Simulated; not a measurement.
**λ, α²F and ρ(T) of SrNiB in the AlB2 type**

Symmetry: P-6m2, No. 187, hexagonal system. Conventional cell: a = 3.603 Å, b = 3.603 Å, c = 4.602 Å, α = 90.00°, β = 90.00°, γ = 120.00°. Nearest to Sr lie 6 Ni at 3.10 Å and 6 B at 3.10 Å. B has 3 Ni at 2.08 Å and 6 Sr at 3.10 Å nearest. Nearest to Ni lie 3 B at 2.08 Å and 6 Sr at 3.10 Å. Farther neighbours are not listed.

| Property | Result |
| --- | --- |
| method | DFT PBE, scalar-relativistic, plane waves, PAW; PAW set soft_1 |
| program | unnamed code |
| settings of one run | cutoff 420 eV, 9×9×6 k-mesh, Methfessel-Paxton occupations, smearing width 0.2 eV, 12×12×8 scattering mesh, 3×3×2 q-mesh, PAW set soft 1 |
| cost | 9 runs, 22 min in all on 4 threads of Arm Neoverse V2, shared host (the runs of this entry) |
| notes | The structure was built from a prototype and need not be the compound’s stable phase. In doubt: the program doubts the meshes or the phonons of the coupling sums (in some of the runs), which bears on λ, Tc and transport values. This run has no spin polarisation, although Ni can carry a moment. The program’s warnings: vibrations at or below zero. The resistivity is not converged: the component that moves most changes by 155 % between the two finest meshes at 300 K. The structure is a hand-built model. At 800 K the mean free path from ρℓ/ρ falls to about 1.2 nm in the direction where it is shortest, a few atomic spacings, where real metals begin to saturate below the Boltzmann values. In the run quoted no mode is imaginary at the wavevectors of the 3×3×2 mesh; wavevectors off that mesh are interpolated. In the plain interpolation 0.070 % of the modes are imaginary. Only scattering by harmonic phonons counts; impurities, grain boundaries and thermal expansion are left out. The structure was built by hand as an ordered model, and its stability against other phases was not tested. |
| run | PBE, q 3×3×2, k 9×9×6, scattering 12×12×8 |
| coupling constant λ | 0.672 |
| log mean phonon energy ħω_log | 20.3 meV |
| states at the Fermi level | 1.20 states/eV/spin/cell |
| Drude plasma energy | 6.64, 6.64, 1.50 eV (xx, yy, zz) |
| change between its two finest scattering meshes | λ 23 %, resistivity at 300 K 155 % |
| time of that run | 6.7 min |

On the last rung that gave a resistivity at the base settings (q 3×3×2, k 9×9×6, scattering 12×12×8), SrNiB in the AlB2 type has λ = 0.67 and a phonon-limited resistivity of 97.0 μΩ cm at 300 K.

[Hosts, paths, dates, database ids (printed as entryN), source tags and the programs' standing remarks are cut or masked in the printed files.]
